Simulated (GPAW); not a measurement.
# Work function of Si/Rh(100) at several levels

Aim: the work function of both faces of Si/Rh(100), and its spread over functionals and bases.

Program: GPAW 26.7.0. Level of theory: GPAW, PAW setups; slab in vacuum, relaxation, in the first sound run; inputs show where later runs differ. Results are calculated unless marked as measured.

## 1. Set-up

The cell holds 5 atoms: 4 Rh and 1 Si. Cell: a = 2.687 Å, b = 2.687 Å, c = 24.357 Å, α = 90.0°, β = 90.0°, γ = 90.0°. Vacuum lies along c.

## 2. Relaxation

Forces are removed first; all later runs use this geometry. The lowest 2 atoms are held at bulk positions and keep their forces.

Input file run.py:

```python
import json
import numpy as np
from ase import Atoms
from ase.constraints import FixAtoms
from ase.optimize import BFGS
from gpaw import GPAW, PW

slab = Atoms(
    ['Rh', 'Rh', 'Rh', 'Rh', 'Si'],
    positions=[
        [1.34350, 1.34350, 8.00000],
        [0.00000, 0.00000, 9.90000],
        [1.34350, 1.34350, 11.80000],
        [0.00000, 0.00000, 13.70000],
        [0.00000, 0.00000, 16.35650]],
    cell=[[2.68701, 0.0, 0.0], [0.0, 2.68701, 0.0], [0.0, 0.0, 24.3565]],
    pbc=[True, True, False])

slab.calc = GPAW(mode=PW(400), xc='PBE', kpts={'size': (12, 12, 1), 'gamma': True},
                 occupations={'name': 'fermi-dirac', 'width': 0.1}, nbands='200%',
                 convergence={'density': 1e-05}, maxiter=200,
                 poissonsolver={'dipolelayer': 'xy'},
                 symmetry={'tolerance': 1e-3, 'extra_ids': [1, 1, 0, 0, 0]}, txt='slab.txt')
result = {}
slab.set_constraint(FixAtoms([0, 1]))
path = []
opt = BFGS(slab, maxstep=0.2)
opt.attach(lambda: path.append((slab.get_potential_energy(), slab.positions.tolist(), slab.get_forces().tolist())))
result['relaxed'] = bool(opt.run(fmax=0.03, steps=40))
result['path'] = path
energy = slab.get_potential_energy()
fermi = slab.calc.get_fermi_level()
v = slab.calc.get_electrostatic_potential().mean((0, 1)) - fermi
n = slab.calc.get_pseudo_density().mean((0, 1))
L = slab.cell[2, 2]
z = np.arange(len(v)) * L / len(v)
low, high = slab.positions[:, 2].min(), slab.positions[:, 2].max()
below, above = np.interp([low - 5.8, high + 5.8], z, v)
slopes = [np.interp(x, z, np.gradient(v, z)) for x in (low - 5.8, high + 5.8)]
eps = np.array([[slab.calc.get_eigenvalues(k, s) for k in range(len(slab.calc.get_ibz_k_points()))]
                for s in range(slab.calc.get_number_of_spins())]) - fermi
top, bottom = eps[eps < 0].max(), eps[eps > 0].min()
dipole = slab.get_dipole_moment()[2]
print(f'energy {energy:.4f} eV, Fermi level {fermi:.4f} eV, dipole {dipole:.5f} e A')
print(f'potential 5.8 A off the faces, from the Fermi level: lower {below:.4f} eV, upper {above:.4f} eV')
print(f'slope of the potential there: lower {slopes[0]:.5f}, upper {slopes[1]:.5f} eV/A')
print(f'nearest levels on the mesh: {top:.4f} and {bottom:.4f} eV')
print('magnetic moment', round(slab.get_magnetic_moment(), 3))
result.update(energy=energy, fermi=fermi, dipole=dipole, below=below, above=above, slopes=slopes, edges=[top, bottom],
              z=z.tolist(), v=v.tolist(), n=n.tolist(), positions=slab.positions.tolist(),
              forces=slab.get_forces(apply_constraint=False).tolist(), moments=slab.get_magnetic_moments().tolist())
json.dump(result, open('result.json', 'w'))
```

Run with:

```console
$ OMP_NUM_THREADS=1 OPENBLAS_NUM_THREADS=1 python run.py
```

The program printed:

```text
Step          Energy          fmax
BFGS:    0      -32.543347        1.258236
BFGS:    1      -32.589030        1.195660
BFGS:    2      -32.765528        1.145183
BFGS:    3      -32.793980        0.538166
BFGS:    4      -32.808867        0.243127
BFGS:    5      -32.811110        0.224893
BFGS:    6      -32.812572        0.224764
BFGS:    7      -32.816156        0.150471
BFGS:    8      -32.816828        0.168073
BFGS:    9      -32.818408        0.167802
BFGS:   10      -32.820139        0.138328
BFGS:   11      -32.822279        0.124295
BFGS:   12      -32.823187        0.057459
BFGS:   13      -32.823337        0.007417
energy -32.7049 eV, Fermi level 1.4666 eV, dipole 0.01134 e A
potential 5.8 A off the faces, from the Fermi level: lower 5.0429 eV, upper 4.7563 eV
slope of the potential there: lower -0.00015, upper -0.00011 eV/A
nearest levels on the mesh: -0.0013 and 0.0262 eV
magnetic moment 0.0
```

Run time: 39 min. Hardware: 1 thread of Arm Neoverse V2, shared host; peak memory 0.28 GiB.

Relaxation path:

```csv
step,energy less that of the first step (eV),largest force (eV/Å)
1,0.0000,1.2582
2,-0.0458,1.1957
3,-0.2273,1.1452
4,-0.2522,0.5382
5,-0.2679,0.2431
6,-0.2705,0.2249
7,-0.2720,0.2248
8,-0.2756,0.1505
9,-0.2763,0.1681
10,-0.2781,0.1678
11,-0.2803,0.1383
12,-0.2834,0.1243
13,-0.2850,0.0575
14,-0.2853,0.0074
```

The atoms that moved most (Å):

```csv
atom,dx,dy,dz,length
Si5,0.000,0.000,-0.262,0.262
Rh4,0.000,0.000,0.077,0.077
Rh3,0.000,0.000,0.043,0.043
```

The relaxed structure:

```xyz
5
Lattice="2.6870 0.0000 0.0000 0.0000 2.6870 0.0000 0.0000 0.0000 24.3565" Properties=species:S:1:pos:R:3
Rh    1.3435    1.3435    8.0000
Rh    0.0000    0.0000    9.9000
Rh    1.3435    1.3435   11.8429
Rh    0.0000    0.0000   13.7771
Si    0.0000    0.0000   16.0944
```

Numbers from this step:

```yaml
dipole_along_the_normal: 0.01134 e·Å
levels_nearest_the_fermi_level_on_the_mesh: -0.001251, 0.02617 eV from the Fermi level
upper_work_function: 4.756 eV
lower_work_function: 5.043 eV
```

The electrostatic potential energy of an electron (without an applied field's), less the Fermi level, planar mean oscillates, so the rows of the table below give means over windows of 1.93 Å about each position, cut where the curve ends. Its maxima inside the range that stand out by 2 % of the span (Å: eV): 8.9: -2.80, 10.9: -2.55, 12.8: -2.69, 14.9: 1.15. Its minima: 8.0: -21.7, 9.9: -22.0, 11.9: -22.0, 13.8: -21.8, 16.1: -17.8.

The electrostatic potential energy of an electron (without an applied field's), less the Fermi level, planar mean by z; means over each step:

```csv
z (Å),"electrostatic potential energy of an electron (without an applied field's), less the Fermi level, planar mean (eV)"
0.96,5.03
2.90,5.04
4.83,5.01
6.76,0.0929
8.69,-11.6
10.62,-11.4
12.55,-11.5
14.48,-8.15
16.41,-7.95
18.34,4.44
20.27,4.75
22.20,4.76
24.13,4.77
```

The pseudo valence density, planar mean oscillates, so the rows of the table below give means over windows of 2.03 Å about each position, cut where the curve ends. Its maxima inside the range that stand out by 2 % of the span (Å: e/Å³): 7.9: 2.18, 9.9: 2.25, 11.8: 2.21, 13.8: 2.25. Its minima: 8.9: 0.419, 11.0: 0.402, 12.8: 0.390.

The pseudo valence density, planar mean by z; means over each step:

```csv
z (Å),"pseudo valence density, planar mean (e/Å³)"
3.04,1.4e-5
5.08,0.00260
7.11,0.636
9.14,1.14
11.17,1.09
13.20,1.07
15.23,0.308
17.26,0.119
19.29,0.00108
21.32,3.5e-6
```

The relaxation lowered the energy of the cell by 0.285 eV (energies extrapolated to zero smearing; the optimiser's log prints free energies). The largest force left on a free atom is 0.0074 eV/Å.

## 3. The slab's potential

The work function is the vacuum plateau of the electrostatic potential less the Fermi level; a dipole layer lets the two faces have plateaus of their own.

This step: GPAW, PAW setups; slab in vacuum (GPAW 26.7.0).

run.py, as its differences from that of step 2:

```diff
@@ -3,4 +3,2 @@
 from ase import Atoms
-from ase.constraints import FixAtoms
-from ase.optimize import BFGS
 from gpaw import GPAW, PW
@@ -12,5 +10,5 @@
         [0.00000, 0.00000, 9.90000],
-        [1.34350, 1.34350, 11.80000],
-        [0.00000, 0.00000, 13.70000],
-        [0.00000, 0.00000, 16.35650]],
+        [1.34350, 1.34350, 11.84292],
+        [-0.00000, -0.00000, 13.77709],
+        [0.00000, -0.00000, 16.09436]],
     cell=[[2.68701, 0.0, 0.0], [0.0, 2.68701, 0.0], [0.0, 0.0, 24.3565]],
@@ -22,10 +20,4 @@
                  poissonsolver={'dipolelayer': 'xy'},
-                 symmetry={'tolerance': 1e-3, 'extra_ids': [1, 1, 0, 0, 0]}, txt='slab.txt')
+                 symmetry={'tolerance': 1e-3}, txt='slab.txt')
 result = {}
-slab.set_constraint(FixAtoms([0, 1]))
-path = []
-opt = BFGS(slab, maxstep=0.2)
-opt.attach(lambda: path.append((slab.get_potential_energy(), slab.positions.tolist(), slab.get_forces().tolist())))
-result['relaxed'] = bool(opt.run(fmax=0.03, steps=40))
-result['path'] = path
 energy = slab.get_potential_energy()
```

The program printed:

```text
energy -32.7049 eV, Fermi level 1.4665 eV, dipole 0.01141 e A
potential 5.8 A off the faces, from the Fermi level: lower 5.0433 eV, upper 4.7563 eV
slope of the potential there: lower -0.00016, upper -0.00010 eV/A
nearest levels on the mesh: -0.0012 and 0.0261 eV
magnetic moment 0.0
```

The job ended after 3 min (1 thread; peak memory 0.28 GiB).

This step gave:

```
dipole along the normal                    : 0.01141 e·Å
levels nearest the Fermi level on the mesh : -0.001199, 0.02614 eV from the Fermi level
```

The electrostatic potential energy of an electron (without an applied field's), less the Fermi level, planar mean oscillates, so the rows of the table below give means over windows of 1.93 Å about each position, cut where the curve ends. Its maxima inside the range that stand out by 2 % of the span (Å: eV): 8.9: -2.80, 10.9: -2.55, 12.8: -2.69, 14.9: 1.15. Its minima: 8.0: -21.7, 9.9: -22.0, 11.9: -22.0, 13.8: -21.8, 16.1: -17.8.

Table of electrostatic potential energy of an electron (without an applied field's), less the Fermi level, planar mean by z; means over each step:

z (Å), electrostatic potential energy of an electron (without an applied field's), less the Fermi level, planar mean (eV) and a bar from the least value:
```
     0.96        5.0 ##############################
     2.90        5.0 ##############################
     4.83        5.0 ##############################
     6.76        0.1 #####################
     8.69      -11.6 
    10.62      -11.4 
    12.55      -11.5 
    14.48       -8.2 ######
    16.41       -8.0 #######
    18.34        4.4 #############################
    20.27        4.8 #############################
    22.20        4.8 #############################
    24.13        4.8 ##############################
```

The pseudo valence density, planar mean oscillates, so the rows of the table below give means over windows of 2.03 Å about each position, cut where the curve ends. Its maxima inside the range that stand out by 2 % of the span (Å: e/Å³): 7.9: 2.18, 9.9: 2.25, 11.8: 2.21, 13.8: 2.25. Its minima: 8.9: 0.419, 11.0: 0.402, 12.8: 0.390.

Pseudo valence density, planar mean against z; means over each step:

```csv
z (Å),"pseudo valence density, planar mean (e/Å³)"
3.04,1.4e-5
5.08,0.00260
7.11,0.636
9.14,1.14
11.17,1.09
13.20,1.07
15.23,0.308
17.26,0.119
19.29,0.00108
21.32,3.5e-6
```

Force by atom:

```csv
atom,x (eV/Å),y (eV/Å),z (eV/Å),size
Rh1,0.000,0.000,0.265,0.265
Rh2,0.000,0.000,-0.273,0.273
Rh3,0.000,0.000,0.002,0.002
Rh4,0.000,0.000,0.008,0.008
Si5,0.000,0.000,-0.002,0.002
```

The potential is flat to 1.6e-4 eV/Å where it is read, so the vacuum is wide enough.

## 4. Self-consistent run: xc = "revPBE"

The same geometry under revPBE, to see how far the functional moves the levels against the vacuum.

run.py, as its differences from that of step 3:

```diff
@@ -16,3 +16,3 @@
 
-slab.calc = GPAW(mode=PW(400), xc='PBE', kpts={'size': (12, 12, 1), 'gamma': True},
+slab.calc = GPAW(mode=PW(400), xc='revPBE', kpts={'size': (12, 12, 1), 'gamma': True},
                  occupations={'name': 'fermi-dirac', 'width': 0.1}, nbands='200%',
```

The program printed:

```text
energy -30.5126 eV, Fermi level 1.5550 eV, dipole 0.00819 e A
potential 5.8 A off the faces, from the Fermi level: lower 4.8891 eV, upper 4.6828 eV
slope of the potential there: lower -0.00013, upper -0.00007 eV/A
nearest levels on the mesh: -0.0037 and 0.0247 eV
magnetic moment 0.0
```

Elapsed: 3.4 min, on 1 thread; peak memory 0.28 GiB.

Numbers from this step:

| Property | Result |
| --- | --- |
| dipole along the normal | 0.008191 e·Å |
| levels nearest the Fermi level on the mesh | -0.003700, 0.02470 eV from the Fermi level |
| upper work function | 4.683 eV |
| lower work function | 4.889 eV |

The electrostatic potential energy of an electron (without an applied field's), less the Fermi level, planar mean oscillates, so the rows of the table below give means over windows of 1.93 Å about each position, cut where the curve ends. Its maxima inside the range that stand out by 2 % of the span (Å: eV): 8.9: -2.87, 10.9: -2.63, 12.8: -2.77, 14.9: 1.09. Its minima: 8.0: -21.7, 9.9: -22.0, 11.9: -22.1, 13.8: -21.9, 16.1: -17.9.

Table of electrostatic potential energy of an electron (without an applied field's), less the Fermi level, planar mean by z; means over each step:

```csv
z (Å),"electrostatic potential energy of an electron (without an applied field's), less the Fermi level, planar mean (eV)"
0.96,4.88
2.90,4.89
4.83,4.86
6.76,-0.0180
8.69,-11.7
10.62,-11.5
12.55,-11.5
14.48,-8.21
16.41,-8.02
18.34,4.37
20.27,4.68
22.20,4.68
24.13,4.69
```

The pseudo valence density, planar mean oscillates, so the rows of the table below give means over windows of 2.03 Å about each position, cut where the curve ends. Its maxima inside the range that stand out by 2 % of the span (Å: e/Å³): 7.9: 2.18, 9.9: 2.25, 11.8: 2.21, 13.8: 2.25. Its minima: 8.9: 0.418, 11.0: 0.401, 12.8: 0.389.

Table of pseudo valence density, planar mean by z; means over each step:

```csv
z (Å),"pseudo valence density, planar mean (e/Å³)"
3.04,1.5e-5
5.08,0.00254
7.11,0.636
9.14,1.14
11.17,1.09
13.20,1.07
15.23,0.308
17.26,0.119
19.29,0.00105
21.32,3.6e-6
```

Force by atom:

```csv
atom,x (eV/Å),y (eV/Å),z (eV/Å),size
Rh1,0.000,0.000,0.081,0.081
Rh2,0.000,0.000,-0.254,0.254
Rh3,0.000,0.000,-0.006,0.006
Rh4,0.000,0.000,0.072,0.072
Si5,0.000,0.000,0.106,0.106
```

The upper face's work function is 4.683 eV, against 4.756 eV in the first plane-wave PBE run at this geometry.

## 5. OptPBE vdW: xc = "optPBE-vdW"

The same geometry under optPBE-vdW, to see how far the functional moves the levels against the vacuum (the van der Waals functionals take revPBE setups).

run.py, as its differences from that of step 4:

```diff
@@ -16,3 +16,3 @@
 
-slab.calc = GPAW(mode=PW(400), xc='revPBE', kpts={'size': (12, 12, 1), 'gamma': True},
+slab.calc = GPAW(mode=PW(400), xc='optPBE-vdW', kpts={'size': (12, 12, 1), 'gamma': True},
                  occupations={'name': 'fermi-dirac', 'width': 0.1}, nbands='200%',
```

The program printed:

```text
energy -94.8110 eV, Fermi level 1.3803 eV, dipole 0.01343 e A
potential 5.8 A off the faces, from the Fermi level: lower 5.2152 eV, upper 4.8775 eV
slope of the potential there: lower -0.00020, upper -0.00011 eV/A
nearest levels on the mesh: -0.0166 and 0.0146 eV
magnetic moment 0.0
```

Run time: 3.7 min. Hardware: 1 thread; peak memory 0.4 GiB.

This step gave:

| Property | Result |
| --- | --- |
| dipole along the normal | 0.01343 e·Å |
| levels nearest the Fermi level on the mesh | -0.01657, 0.01465 eV from the Fermi level |
| upper work function | 4.878 eV |
| lower work function | 5.215 eV |

The upper face's work function is 4.878 eV, against 4.756 eV in the first plane-wave PBE run at this geometry.

## 6. Self-consistent run: xc = "RPBE"

The same geometry under RPBE, to see how far the functional moves the levels against the vacuum.

run.py, as its differences from that of step 5:

```diff
@@ -16,3 +16,3 @@
 
-slab.calc = GPAW(mode=PW(400), xc='optPBE-vdW', kpts={'size': (12, 12, 1), 'gamma': True},
+slab.calc = GPAW(mode=PW(400), xc='RPBE', kpts={'size': (12, 12, 1), 'gamma': True},
                  occupations={'name': 'fermi-dirac', 'width': 0.1}, nbands='200%',
```

The program printed:

```text
energy -29.9738 eV, Fermi level 1.5722 eV, dipole 0.00729 e A
potential 5.8 A off the faces, from the Fermi level: lower 4.8657 eV, upper 4.6821 eV
slope of the potential there: lower -0.00013, upper -0.00005 eV/A
nearest levels on the mesh: -0.0048 and 0.0243 eV
magnetic moment 0.0
```

Run time: 3.5 min. Hardware: 1 thread; peak memory 0.28 GiB.

This step gave:

```yaml
dipole_along_the_normal: 0.007286 e·Å
levels_nearest_the_fermi_level_on_the_mesh: -0.004794, 0.02428 eV from the Fermi level
upper_work_function: 4.682 eV
lower_work_function: 4.866 eV
```

The upper face's work function is 4.682 eV, against 4.756 eV in the first plane-wave PBE run at this geometry.

## 7. Self-consistent run: xc = "LDA"

The same geometry under LDA, to see how far the functional moves the levels against the vacuum.

run.py, as its differences from that of step 6:

```diff
@@ -16,3 +16,3 @@
 
-slab.calc = GPAW(mode=PW(400), xc='RPBE', kpts={'size': (12, 12, 1), 'gamma': True},
+slab.calc = GPAW(mode=PW(400), xc='LDA', kpts={'size': (12, 12, 1), 'gamma': True},
                  occupations={'name': 'fermi-dirac', 'width': 0.1}, nbands='200%',
```

The program printed:

```text
energy -38.4946 eV, Fermi level 1.1906 eV, dipole 0.01944 e A
potential 5.8 A off the faces, from the Fermi level: lower 5.4235 eV, upper 4.9351 eV
slope of the potential there: lower -0.00021, upper -0.00019 eV/A
nearest levels on the mesh: -0.0439 and 0.0090 eV
magnetic moment 0.0
```

Wall time 3 min (1 thread); peak memory 0.28 GiB.

Numbers from this step:

| Property | Result |
| --- | --- |
| dipole along the normal | 0.01944 e·Å |
| levels nearest the Fermi level on the mesh | -0.04392, 0.009044 eV from the Fermi level |
| upper work function | 4.935 eV |
| lower work function | 5.423 eV |

The upper face's work function is 4.935 eV, against 4.756 eV in the first plane-wave PBE run at this geometry.

## 8. Self-consistent run: xc = "vdW-DF2"

The same geometry under vdW-DF2, to see how far the functional moves the levels against the vacuum (the van der Waals functionals take revPBE setups).

run.py, as its differences from that of step 7:

```diff
@@ -16,3 +16,3 @@
 
-slab.calc = GPAW(mode=PW(400), xc='LDA', kpts={'size': (12, 12, 1), 'gamma': True},
+slab.calc = GPAW(mode=PW(400), xc='vdW-DF2', kpts={'size': (12, 12, 1), 'gamma': True},
                  occupations={'name': 'fermi-dirac', 'width': 0.1}, nbands='200%',
```

The program printed:

```text
energy -408.0933 eV, Fermi level 1.3919 eV, dipole 0.01885 e A
potential 5.8 A off the faces, from the Fermi level: lower 5.3851 eV, upper 4.9119 eV
slope of the potential there: lower -0.00030, upper -0.00012 eV/A
nearest levels on the mesh: -0.0008 and 0.0015 eV
magnetic moment 0.0
```

The job ended after 3.6 min (1 thread; peak memory 0.4 GiB).

Numbers from this step:

| Quantity | Value |
| --- | --- |
| dipole along the normal | 0.01885 e·Å |
| levels nearest the Fermi level on the mesh | -8.26e-4, 0.001497 eV from the Fermi level |
| upper work function | 4.912 eV |
| lower work function | 5.385 eV |

The electrostatic potential energy of an electron (without an applied field's), less the Fermi level, planar mean oscillates, so the rows of the table below give means over windows of 1.93 Å about each position, cut where the curve ends. Its maxima inside the range that stand out by 2 % of the span (Å: eV): 8.9: -3.12, 10.9: -2.87, 12.8: -3.03, 14.9: 0.811. Its minima: 8.0: -21.7, 9.9: -22.0, 11.9: -22.0, 13.8: -21.8, 16.1: -17.7.

Electrostatic potential energy of an electron (without an applied field's), less the Fermi level, planar mean against z; means over each step:

```csv
z (Å),"electrostatic potential energy of an electron (without an applied field's), less the Fermi level, planar mean (eV)"
0.96,5.36
2.90,5.38
4.83,5.34
6.76,0.212
8.69,-11.8
10.62,-11.6
12.55,-11.7
14.48,-8.34
16.41,-7.93
18.34,4.54
20.27,4.91
22.20,4.91
24.13,4.93
```

The upper face's work function is 4.912 eV, against 4.756 eV in the first plane-wave PBE run at this geometry.

(Part 1 of 2 ends here.)

[Logs are printed without paths, hosts, clocks, repeated set-up lines and the standing remarks that a program may print on its own settings, such as how far it seeks lower states.]

[Hosts, paths, dates, database ids (printed as entryN), source tags and the programs' standing remarks are cut or masked in the printed files.]
